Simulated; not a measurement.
# NbInSn in the AlB2 type: lattice stability ahead of a resistivity run, part 2 of 3

Question: is the lattice of NbInSn in the AlB2 type stable, and if so, what are its coupling constant and resistivity?

DFT PBE, scalar-relativistic, plane waves, PAW.

So far. Step 2 (Rough relaxation): The largest force is now zero by symmetry and the largest stress component 0.17 GPa. Step 3 (Relaxing cell and atoms): The largest force is now zero by symmetry and the largest stress component 0.0080 GPa. The relaxed cell has a = 5.083, c = 2.885 Å (conventional setting).

The structure was built from a prototype and need not be the compound's stable phase.

## (4) Relaxing tightly for phonons

No force is left; the cell is relaxed once more with another smearing and tight thresholds.

input.yaml reads:

```yaml
crystal:
  lattice:
    - [5.0833500161, -3.4323e-06, 0.0]
    - [-2.5416720356, 4.4023119664, 0.0]
    - [0.0, 0.0, 2.8853791853]
  atoms:
    - { symbol: Nb, position: [0.0, 0.0, 0.0] }
    - { symbol: Sn, position: [0.3333333333, 0.6666666667, 0.5] }
    - { symbol: In, position: [0.6666666667, 0.3333333333, 0.5] }
kpoints:
  mp_grid: { grid: [6, 6, 10] }
hamiltonian:
  xc: pbe
scf:
  occupations: { method: methfessel_paxton, width: 0.2 }
output:
  forces: true
  stress: true
  eigenvalues: true
relax:
  adjacent_minimum: "off"
  f_tol: 0.001
  max_steps: 60
  cell: { stress_tol: 0.01 }
```

Launch:

```bash
dft run input.yaml --threads 4 --pin off --max-ram 10240MiB --backend cpu --events-out ev --progress --plain --runs-dir out
```

Numbers of over 12 decimals in the logs are rounded to 6 here.

Output:

```text
[the first part of the log is left out]
  E_vxc        = -407.665083  (∫ρ·V_xc dr)
  E_paw        = -11366.636717  (= ΣΔE_a)
  E_vpaw       = -769.043055  (= ΣTr[D̂ρ^β])
  E_aug_tail   = 0.000033  (compensation charges beyond the density's cutoff)
  E_ewald      = -3982.213695
  E_smearing   = -0.007894  (= −TS)
  E_closure    = 0.000000  (closes the sum)
  Σ components = -16173.498796   (vs F -16173.498796, Δ=0.00e0)
[...]
--- Stress (GPa, compression-positive) ---
       -0.000495       0.000000       0.000000
        0.000000      -0.000495       0.000000
        0.000000       0.000000      -0.000869
  P = ⅓ Tr σ = -0.0006 GPa (-0.006 kbar)
--- Band table (eV; the first three rows and the last of 42) ---
[...]
--- Relaxed structure (3 steps of the walk, 3 accepted, 1 SCFs on fresh bases) ---
[...]
cell:  # Å, volume = 64.5312 Å³
    - [5.080146, -3.4301314446801714e-6, 0.0]
    - [-2.540070, 4.399537, 0.0]
    - [0.0, 0.0, 2.887266]
  atoms:
    - { symbol: Nb, position: [0, 0, 0.0] }
    - { symbol: Sn, position: [0.333333, 0.666667, 0.5] }
    - { symbol: In, position: [0.666667, 0.333333, 0.5] }
```

Run time: 13 s. Hardware: 4 threads of Arm Neoverse N1, shared host; peak memory 0.46 GiB.

Little changed from the start: no atom moved by 0.005 Å and no cell edge by 0.1 %.

Numbers from this step:

- pressure: -6.20e-4 GPa
- volume per atom: 21.51 Å³

The largest force is now zero by symmetry and the largest stress component 8.7e-4 GPa, small enough for phonons.

## (5) Phonons: q 2×2×2, k 4×4×6

Couplings are defined for a stable lattice alone, so phonons come first.

input.yaml reads:

```yaml
crystal:
  lattice:
    - [5.080145999, -3.4301e-06, 0.0]
    - [-2.5400700289, 4.3995372051, 0.0]
    - [0.0, 0.0, 2.8872658822]
  atoms:
    - { symbol: Nb, position: [0.0, 0.0, 0.0] }
    - { symbol: Sn, position: [0.3333333333, 0.6666666667, 0.5] }
    - { symbol: In, position: [0.6666666667, 0.3333333333, 0.5] }
kpoints:
  mp_grid: { grid: [4, 4, 6] }
hamiltonian:
  xc: pbe
scf:
  occupations: { method: methfessel_paxton, width: 0.2 }
output:
  eigenvalues: true
phonons:
  method: dfpt
  qmesh: [2, 2, 2]
  temperatures: { t_max: 1000, t_step: 50 }
  qpath:
    path:
      - [[0.0, 0.0, 0.0], [0.5, 0.0, 0.0], [0.33333333, 0.33333333, 0.0], [0.0, 0.0, 0.0], [0.0, 0.0, 0.5], [0.5, 0.0, 0.5], [0.33333333, 0.33333333, 0.5], [0.0, 0.0, 0.5]]
      - [[0.5, 0.0, 0.5], [0.5, 0.0, 0.0]]
      - [[0.33333333, 0.33333333, 0.5], [0.33333333, 0.33333333, 0.0]]
    npoints: 10
```

Output:

```text
Warning: phonons: the dynamical matrix that this run interpolates holds no multipole term above the dipole-dipole one, and a site of this crystal is no centre of inversion, so its interpolated transverse optical and acoustic branches and sound speeds can stay off near Gamma, and the density of states and the thermodynamics with them. What a run solves at a wave vector of phonons.qpoints, Gamma apart, where the deck admits one, is free of this, and under fd what a larger phonons.supercell samples
[...]
Crystal: 3 atoms, lattice volume = 64.531 Å³
Basis set: ecut = 420 eV, 1263 PW (Γ), exchange–correlation on 72×72×40 points (8 copies of the dense FFT grid, shifted against one another)
Bands: 24, of which v1, the nominal top of the filled ones, is band 20 counted from 1 (19 counted from 0)
Symmetry: 12 space group operations
k-points: 16 of 96 (time reversal used)
[...]
SCF iter   1: F=—  HF=-16173.542187 eV  |F-HF|=—  |Δ(HF+E_count)|=         —  Δρ=4.43e-3  dr2=9.50e-3  ethr=1.77e-3  ⟨swp⟩=6.1  Hψ=3740  notcnv=0
automatic band count: the SCF goes on with 28 bands, as 24 were too few: they end inside the smearing window of the response
[...]
SCF iter   2: F=—  HF=-16173.540625 eV  |F-HF|=—  |Δ(HF+E_count)|=   1.56e-3  S|Δr|=    0.00e0  Δρ=2.51e-3  dr2=3.63e-3  ethr=2.38e-5  ⟨swp⟩=1.4  Hψ=605  notcnv=0
[...]
SCF iter  10: F=-16173.539775 eV  HF=-16173.539775 eV  |F-HF|=3.64e-12  |Δ(HF+E_count)|=  3.64e-12  S|Δr|=    0.00e0  Δρ=3.79e-8  dr2=7.93e-13  ethr=1.00e-12  ⟨swp⟩=10.1  Hψ=2268  notcnv=0
SCF 1 converged in 10 iterations: F = -16173.539775 eV  dr2 = 7.93e-13
[...]
SCF iter   1: F=—  HF=-16173.539772 eV  |F-HF|=—  |Δ(HF+E_count)|=         —  Δρ=2.01e-7  dr2=2.02e-11  ethr=3.33e-8  ⟨swp⟩=3.9  Hψ=2866  notcnv=0
eigensolver tolerance schedule: the retry pair's looser diagonalisation over-reported the residual by 657029.67 of it (diagonalisation noise at an unbounded share of the residual, at the tolerance the schedule requests for it); recorded, not acted on — ethr = c·dr2/N_el stays at c = 1.0e-1
[...]
SCF iter   2: F=—  HF=-16173.539775 eV  |F-HF|=—  |Δ(HF+E_count)|=   2.91e-6  S|Δr|=    0.00e0  Δρ=1.05e-7  dr2=6.07e-12  ethr=1.00e-12  ⟨swp⟩=3.4  Hψ=1889  notcnv=0
SCF iter   3: F=-16173.539775 eV  HF=-16173.539775 eV  |F-HF|=1.82e-12  |Δ(HF+E_count)|=  1.09e-11  S|Δr|=    0.00e0  Δρ=6.80e-8  dr2=2.17e-12  ethr=1.00e-12  ⟨swp⟩=1.0  Hψ=832  notcnv=0
SCF 2 converged in 3 iterations: F = -16173.539775 eV  dr2 = 2.17e-12
phonons: the bands overlap, so this run is a metal and interpolates without the dipole-dipole term. If the crystal is really an insulator or semiconductor, its LO-TO splitting is missing
NSCF: frozen V_eff on 16 k-points
[...]
DFPT response loops at q = (0, 0, 0) (fractional): preconditioner auto → Kerker (q_TF=auto, 2.519 Å⁻¹) (partly filled bands, converged f_vac=0.000); β = 1.00, the filter's whole step (`scf.mixing.beta` (0.50) is not read by the response loops under this deck's `scf.mixing.preconditioner`; to damp them name `kerker` or `kerker_dos`, under which they read `scf.mixing.beta`, and type it under 1.00, their step now; both keys bind the ground state too); Broyden in place of MSR1
[...]
SCF converged after 10 iterations
Stability not checked: this state was not tested for a lower state beside it, because cold or Methfessel-Paxton smearing, or corrected tetrahedra, fill the levels in a way that the test cannot read (fill_not_monotonic; see scf.lower_state_search)
Free energy (F): -16173.539775 eV
[...]
Internal energy: -16173.534784 eV  (E = F + TS)
E sigma→0 (E₀):  -16173.538527 eV
Entropy (-TS):   -0.004990 eV (-1.663 meV/atom)
Fermi energy:    14.285498 eV
Step filling:    the computed levels leave a gap of 0.1099 eV = 0.5 smearing widths at the electron count; against every level under it full and every level over it empty, smearing changes F+E_penalty+E_count by +2.262 meV and its σ→0 estimate by +3.509 meV
[...]
--- Band table (eV; the first three rows and the last of 16) ---
  k-point 0: bands = [... 16 lower, 10.4014, 10.4014, 11.9724, 14.4402, 14.4402, 16.5552, 16.5552, 17.4513, ... 4 higher]
  k-point 1: bands = [... 16 lower, 10.9395, 10.9395, 12.8763, 13.7660, 13.7660, 17.0784, 17.0784, 17.3430, ... 4 higher]
  k-point 2: bands = [... 16 lower, 12.1808, 12.3575, 12.3575, 12.7640, 12.7640, 16.5322, 16.5322, 16.6001, ... 4 higher]
  k-point 15: bands = [... 16 lower, 10.1987, 11.8192, 12.2723, 14.0955, 14.7538, 15.0410, 15.7206, 15.9177, ... 4 higher]
--- Phonons (Γ-DFPT): 6 representative perturbations + reference (Σ response iterations 18) ---
  ASR residual: 4.523e-5 → 0.000e0 eV/Å²; symmetrization residual: 2.238e-5 eV/Å²
  ASR residual per site (eV/Å²): 3.05e-5 4.52e-5 3.35e-5
  Γ frequencies (cm⁻¹): 0.00 0.00 0.00 30.74 68.10 71.75 71.75 158.43 158.43
--- Phonons (arbitrary-q DFPT): 4 irreducible q on the 2×2×2 mesh ---
  q = [0.0000, 0.0000, 0.0000] (star 1, of the zone-centre solve; hermiticity 7.59e-6, symmetrization 5.66e-7): -0.00 -0.00 0.00 30.74 68.10 71.75 71.75 158.43 158.43
  q = [0.0000, 0.0000, -0.5000] (star 1, 6 solved perturbations in 168 linear systems a pass and spin channel, the states on 40 of 96 k-point pairs; hermiticity 6.60e-6, symmetrization 5.42e-7): 56.22 56.22 129.27 147.94 147.94 157.37 157.37 170.87 189.51
[...]
sum rule: each row above includes the acoustic sum rule's correction from the zone centre's row sums; it moved no ω² by more than (0.32 cm⁻¹)²
  mesh force constants: q→R imaginary residual 1.32e-17; ASR residual 4.523e-5 → 0.000e0 eV/Å²; symmetrization residual 6.217e-15 eV/Å²
  interpolated dispersion: 93 rows × 9 modes
  density of states and harmonic sums: on the 14×14×22 q-mesh, interpolated from the force constants of a 2×2×2 supercell (no non-analytic term)
  largest difference from the sums on the solved wave vectors: F 5.90e-2 eV, S 1.02e-4 and C_V 4.27e-5 eV/K
  zero-point energy: 0.059287 eV/cell   skipped modes (ω ≤ 0): 82, of them read as no rigid motion or as one in doubt: 79 (2.539e-1 modes/cell left out, lowest -52.05 cm⁻¹)   left out of the sums: 2.83e-2 of the cell's modes: C_V's classical limit lies that fraction below 3 k_B per atom; for a crystal, a wire or a layer, F and S can be off by more, and a phonons.interpolated_qmesh denser along its periods is the remedy for the sampling
```

It took 94 s on 4 threads; peak memory 0.64 GiB.

Numbers from this step:

```
share of imaginary modes in the plain interpolation between solved wavevectors : 0.0274
highest frequency, solved or plainly interpolated                              : 191.9 cm⁻¹
```

Solved on the 2×2×2 mesh alone; all other wavevectors are interpolated. Phonon branches along the path, in cm⁻¹:

```
    point  branch 1  branch 2  branch 3  branch 4  branch 5  branch 6  branch 7  branch 8  branch 9
        Γ         0         0         0        31        68        72        72       158       158
  halfway       -25        31        34        54        66        84        91       155       163
        M       -49        34        46        47        88       102       106       149       168
  halfway       -50        34        43        45        91       104       112       144       170
        K       -52        37        42        42        95       102       126       134       172
  halfway       -31        31        34        52        77        85        95       153       165
        Γ         0         0         0        31        68        72        72       158       158
  halfway        46        46        99       120       120       123       137       153       153
        A        56        56       129       148       148       157       157       171       190
  halfway        40        68       118       141       143       144       152       174       192
        L        10        86       103       122       131       134       157       176       192
  halfway       -16        94       101       121       127       128       158       177       191
        H       -24       100       110       112       122       123       160       178       190
  halfway        33        73       114       136       140       140       154       174       192
        A        56        56       129       148       148       157       157       171       190
jump to L        10        86       103       122       131       134       157       176       192
  halfway        33        65        93       104       113       128       140       146       163
        M       -49        34        46        47        88       102       106       149       168
jump to H       -24       100       110       112       122       123       160       178       190
  halfway        24        61       101       104       118       124       137       143       166
        K       -52        37        42        42        95       102       126       134       172
```

The phonon branches as a text plot (rows in cm⁻¹):

```
    187 |                      *******************       *
    177 |                         ************* * *      **
    166 |  ***********        ****             * *  ***** *******
    156 |****        *******************************     ***
    146 |    ****  **         ******         ***   ******  **
    136 |        **         **     ****    **   *****       *****
    126 |        **         *  **** ********  ***** **   ********
    116 |       *          ** *    *     ** **   *****   *****
    105 |    *******       * *      ********    *   *****  ** ***
     95 |   **  *****     * *          ****      ******* **  * **
     85 | ******   ****   **         **    *    ***     *     *
     75 |****         *****         *       *      *       *
     65 |**          ****         **         *      * *     *  *
     55 |  **        *       ******           **       *
     44 | *  ******** *  * **      *         *       ****    * **
     34 |**************** *                 *       **  *    **
     24 | **          *  *          *             **        *
     14 |*             * *           **         **         *
      4 |*              *                  *
     -7 |*             *
    -17 | **          *                **                 *   *
    -27 |            *                   **              *
    -37 |   *       *                                 *        *
    -47 |    *******                                   **       *
         Γ    M  K      Γ       A     L  H    A|L      M|H      K
```

Lowest modes at the softest wavevector of the mesh. Modes at q = (0.000, 0.500, 0.000), with each element's share of the kinetic energy (negative means imaginary):

| mode | frequency (cm⁻¹) | Nb % | Sn % | In % |
| --- | --- | --- | --- | --- |
| 1 | -48.7 | 92 | 2 | 6 |
| 2 | 33.6 | 6 | 75 | 19 |
| 3 | 45.5 | 0 | 51 | 49 |
| 4 | 47.0 | 2 | 23 | 75 |
| 5 | 87.9 | 90 | 2 | 7 |
| 6 | 101.7 | 9 | 50 | 41 |

Displacements in mode 1 (-48.7 cm⁻¹), the largest set to 1, in the home cell:
```
Nb1  0.00  0.00  1.00
Sn2  0.00  0.00 -0.13
In3  0.00  0.00  0.23
```

Displacements in mode 6 (101.7 cm⁻¹), the largest set to 1, in the home cell:
```
Nb1  0.00  0.48  0.00
Sn2  0.00 -1.00  0.00
In3  0.00  0.92  0.00
```

Among the solved wavevectors the lowest mode, translations apart, is -48.7 cm⁻¹, imaginary.

(Continued in part 3 of 3.)

[Logs are printed without paths, hosts, clocks, repeated set-up lines and the standing remarks that a program may print on its own settings, such as how far it seeks lower states.]

[Hosts, paths, dates, database ids (printed as entryN), source tags and the programs' standing remarks are cut or masked in the printed files.]
